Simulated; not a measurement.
Consider Ru(0001).

The structure is that after relaxation.

The cell holds 4 atoms: 4 Ru. Cell: a = 2.700 Å, b = 2.700 Å, c = 24.415 Å, α = 90.0°, β = 90.0°, γ = 60.0°. Vacuum lies along c.

```xyz
4
Lattice="2.7000 0.0000 0.0000 1.3500 2.3383 0.0000 0.0000 0.0000 24.4152" Properties=species:S:1:pos:R:3
Ru    2.7000    1.5588    9.0000
Ru    0.0000    0.0000   11.1384
Ru    2.7000    1.5588   13.2976
Ru    0.0000    0.0000   15.3772
```

Computed with an electronic-structure code: plane-wave DFT, PBE, built-in PAW. Run with cutoff 420 eV, 13×13×1 k-mesh, smearing width 0.1 eV, metal Ru, face 0001, adsorbate F, site hcp, 4 layers, coverage 0, PAW set soft 2. Values taken over the cell's volume include its vacuum.

Running mean over 2.138 Å of the planar mean; the ramp of the sawtooth is left out.

Predict the electron's electrostatic potential energy less the Fermi level against z.

In the vacuum the potential turns flat, and its height over the Fermi level, 5.06 eV, is the work function of the face beside that plateau.

Electron's electrostatic potential energy less the Fermi level against z:

z (Å), electron's electrostatic potential energy less the Fermi level (eV) and a bar from the least value:
```
      3.0        5.1 ##############################
      3.5        5.1 ##############################
      4.0        5.1 ##############################
      4.5        5.1 ##############################
      5.0        5.1 ##############################
      5.5        5.0 ##############################
      6.0        5.0 ##############################
      6.5        4.7 ##############################
      7.0        3.9 ############################
      7.5        0.7 ########################
      8.0       -6.3 #############
      8.5      -12.4 #####
      9.0      -14.3 ##
      9.5      -14.5 #
     10.0      -14.7 #
     10.5      -14.7 #
     11.0      -14.8 #
     11.5      -14.8 #
     12.0      -14.6 #
     12.5      -14.6 #
     13.0      -14.9 #
     13.5      -15.0 #
     14.0      -15.5 
     14.5      -15.5 
     15.0      -14.9 #
     15.5      -14.2 ##
     16.0      -11.4 ######
     16.5       -4.4 ################
     17.0        1.9 #########################
     17.5        4.2 #############################
     18.0        4.8 ##############################
     18.5        5.0 ##############################
     19.0        5.0 ##############################
     19.5        5.0 ##############################
     20.0        5.0 ##############################
     20.5        5.0 ##############################
     21.0        5.0 ##############################
```

Measured cost of this study's runs, whether or not they are used above, all on 4 threads of Arm Neoverse V1, shared host:

| run | level | formula | atoms | k-mesh | cutoff | wall time |
| --- | --- | --- | --- | --- | --- | --- |
| relaxation of atoms | PBE | Ru | 4 | 13×13×1 | 420 eV | 10 s |
| relaxation of atoms | PBE | Ru36F | 37 | 5×5×1 | 420 eV | 15 min |
| relaxation of atoms and DOS | PBE | Ru16F | 17 | 7×7×1 | 420 eV | 3.5 min |
| relaxation of atoms and DOS | PBE | Ru8F | 18 | 7×7×1 | 420 eV | 10 min |
| relaxation of atoms | PBE | Ru4F | 5 | 13×13×1 | 420 eV | 22 s |
| SCF | PBE | Ru16F | 17 | 7×7×1 | 1320 eV | 3.8 min |
| SCF | PBE | Ru16F | 17 | 7×7×1 | 420 eV | 39 s |
| SCF | RPBE | Ru16F | 17 | 7×7×1 | 420 eV | 37 s |
| SCF | LDA | Ru16F | 17 | 7×7×1 | 420 eV | 42 s |
| relaxation of atoms (altered settings) | RPBE | Ru4F | 5 | 13×13×1 | 420 eV | 23 s |
| relaxation of atoms (altered settings) | PBE, spin-polarised | Ru | 4 | 6×6×1 | 420 eV | 8.7 s |

[Logs are printed without paths, hosts, clocks, repeated set-up lines and the standing remarks that a program may print on its own settings, such as how far it seeks lower states.]

[Hosts, paths, dates, database ids (printed as entryN), source tags and the programs' standing remarks are cut or masked in the printed files.]

[Maps of the electrostatic potential energy from the program leave out the sawtooth potential of an applied field or a dipole correction, so their vacuum need not be flat; planar profiles and work functions include it.]
